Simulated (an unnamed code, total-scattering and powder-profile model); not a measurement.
**The PDF of CaPb2**

Space group Fd-3m (no. 227, origin choice 1), a = 9.0990 Å.

```csv
site,atom,x,y,z
16c,Pb,5/8,7/8,3/8
8b,Ca,1/4,3/4,1/4
```

The structure is made up (other elements in a known structure type) and was relaxed with DFT (PBEsol) in that symmetry; it need not be stable.

G(r) = 4πr[ρ(r) − ρ₀] is calculated in real space: each pair gives a Gaussian of variance (Ui + Uj)(1 − δ₂/r² + Qbroad²r²) and weight bi bj/⟨b⟩², damped by exp(−(Qdamp r)²/2) and cut at Qmax. Settings: neutron weights, Uiso Pb 0.0038, Ca 0.0053 Å², Qmax 35 Å⁻¹, Qdamp 0.006 Å⁻¹, Qbroad 0.01 Å⁻¹, δ₂ 2.5 Å², r up to 20.0 Å.

Predict G(r) up to 20 Å.

| maximum (Å) | G (Å⁻²) | heaviest pairs near it |
| --- | --- | --- |
| 3.22 | 8.0 | Pb–Pb 3.217 Å, 6 per Pb on average |
| 3.77 | 5.6 | Pb–Ca 3.772 Å, 6 per Pb on average |

Weights bi bj/⟨b⟩² an atom pair: Pb–Pb 1.44, Pb–Ca 0.72, Ca–Ca 0.36.

Maxima of clear prominence from the shortest distance on, r in Å (G in Å⁻²): 3.22 (8.0), 3.77 (5.6), 5.57 (7.6), 5.91 (3.2), 6.43 (6.7), 7.20 (4.7), 8.52 (9.7), 9.10 (-0.4), 9.67 (5.2), 10.71 (1.7), 11.14 (6.1), 11.62 (10.6), 12.48 (4.6), 13.30 (5.0), 14.05 (8.5), 14.81 (6.1), 15.45 (2.1), 16.11 (8.3), 16.74 (9.0), 17.01 (7.6), 17.39 (-1.6), 17.95 (10.5), 18.49 (5.5), 19.29 (2.3), 19.60 (12.6).

Partial contributions at the maxima (each with its share of the baseline):

| r (Å) | Pb-Pb | Pb-Ca | Ca-Ca |
| --- | --- | --- | --- |
| 3.20 | 8.3 | -0.4 | -0.1 |
| 3.80 | -1.0 | 6.2 | 0.1 |
| 5.60 | 7.9 | -0.7 | -0.1 |
| 5.90 | -1.5 | 4.8 | -0.1 |
| 6.40 | 6.1 | -0.8 | 0.7 |
| 7.20 | 5.6 | -0.8 | -0.1 |
| 8.50 | 10.2 | -0.7 | -0.1 |
| 9.10 | 0.6 | -1.2 | 0.2 |
| 9.70 | 4.6 | 0.4 | -0.1 |
| 10.70 | 1.9 | -0.1 | -0.2 |
| 11.10 | 5.5 | -1.3 | 0.7 |
| 11.60 | 10.6 | -0.1 | -0.1 |

Measured cost: 6.2 s on 4 threads of Arm Neoverse V2, shared host (unnamed code, cell relaxation, PBEsol, CaPb2, 6 atoms, k-mesh 5×5×5, cutoff 420 eV).

[Logs are printed without paths, hosts, clocks, repeated set-up lines and the standing remarks that a program may print on its own settings, such as how far it seeks lower states.]

[A formula made up here can match a known compound.]
